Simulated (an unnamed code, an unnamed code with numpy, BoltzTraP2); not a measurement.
# MgPbSe2 (invented, alpha-NaFeO2 type): hole mobility, acoustic against temperature, fitted and tested on a withheld row

System: MgPbSe2 (invented, alpha-NaFeO2 type), 1 Mg, 1 Pb and 2 Se in the cell, space group R-3m. Cell as run: a = 7.100, b = 7.100, c = 7.100 Å, angles 33.0, 33.0, 33.0°, 4 atoms. From the study “What limits the mobility in MgPbSe2 (invented, alpha-NaFeO2 type)”.

Method: DFT LDA, scalar-relativistic, plane waves, PAW (unnamed code). Settings shared by all rows: cutoff 420 eV. The relaxation-time mobilities include in-scattering, computed again from the inputs after a first pass without it. The continuum model cannot tell whether a carrier traps itself on a few atoms, as holes do in many halides and oxides. Two models stand side by side: the polaron model dresses the carrier and counts polar modes alone, while the relaxation-time model keeps the bare mass and adds acoustic and impurity scattering, so their mobilities need not agree. Hellwarth's formula also reads low where kT is well under the phonon energy, by about 3kT/2ħω. These are closed-form models on parabolic, isotropic bands, good for trends.

Models at n = N_ionised = 1e16 cm^-3; no intervalley or optical deformation scattering.

Computed values, one withheld:

```
temperature (K)  hole mobility, acoustic (cm²/Vs)
            100                            191000
            150                            104000
            200                             67400
            300                                 ?
            400                             23900
            500                             17100
            700                             10300
```

**Question.** What hole mobility, acoustic should the row at temperature = 300 K hold? Fit a suitable law to the other rows.

**Law.** Phonon-limited mobilities often follow a power of the temperature over a limited range, a straight line of ln μ against ln T. Only rows from 200 K up are used. In symbols, ln μ = c0 + c1 ln T, with hole mobility, acoustic in cm²/Vs.

**Fit.** Least squares on 4 rows: the means are 6.01388 for ln T and 10.0467 for ln μ; the sums about the means are Sxx = 0.841449 and Sxy = -1.26129. So c1 = Sxy/Sxx = -1.499 and c0 = 10.0467 − c1 × 6.01388 = 19.061.

| temperature (K) | ln T | ln μ | computed | fit | computed − fit |
| --- | --- | --- | --- | --- | --- |
| 200 | 5.2983 | 11.1184 | 67400 | 67430.2 | -30.2 |
| 400 | 5.9915 | 10.0816 | 23900 | 23854.8 | 45.2 |
| 500 | 6.2146 | 9.7468 | 17100 | 17074.0 | 26.0 |
| 700 | 6.5511 | 9.2399 | 10300 | 10310.3 | -10.3 |

The exponent is c1 = -1.5, so μ goes as T^-1.5 over this range. This recovers the T^(−3/2) law that the deformation-potential formula has built in.

**Prediction.** At temperature = 300 K, ln T = 5.7038, the fit gives ln μ = 10.5110, so the law predicts 36717.3 cm²/Vs. The computed value is 36700 cm²/Vs, 17.3 below the prediction (under 0.1 % of it). The row lies between fitted rows, so this is an interpolation.

Wall times in the study that this comes from, which may hold more runs than are used here (LDA, MgPbSe2, 4 atoms), all on 2 threads of Intel Xeon Platinum 8488C (Sapphire Rapids), shared host:

| program | run | k-mesh | cutoff | dense mesh | runs | wall time |
| --- | --- | --- | --- | --- | --- | --- |
| unnamed code | SCF | 6×6×6 | 420 eV | – | 1 | 3.6 s |
| unnamed code | cell relaxation | 6×6×6 | 420 eV | – | 1 | 12 s |
| unnamed code | cell relaxation | 12×12×12 | 420 eV | – | 3 | 31 to 39 s each |
| unnamed code | SCF, dense-mesh levels and bands, from a saved state | 12×12×12 | 420 eV | 18×18×18 | 1 | 33 s |
| unnamed code | SCF and states at listed k-points, from a saved state | 12×12×12 | 420 eV | – | 3 | 9.7 to 17 s each |
| BoltzTraP2 | BoltzTraP2 interpolation and integration | – | – | 18×18×18 | 1 | 9.9 s |
| unnamed code | relaxation of atoms and states at listed k-points | 9×9×9 | 420 eV | – | 6 | 14 to 34 s each |
| unnamed code | DFPT phonons | 12×12×12 | 420 eV | – | 1 | 24 min |

[Launcher and loader lines and one remark on files are left out of these logs.]

[Logs are printed without paths, hosts, clocks, repeated set-up lines and the standing remarks that a program may print on its own settings, such as how far it seeks lower states.]

[Hosts, paths, dates, database ids (printed as entryN), source tags and the programs' standing remarks are cut or masked in the printed files.]
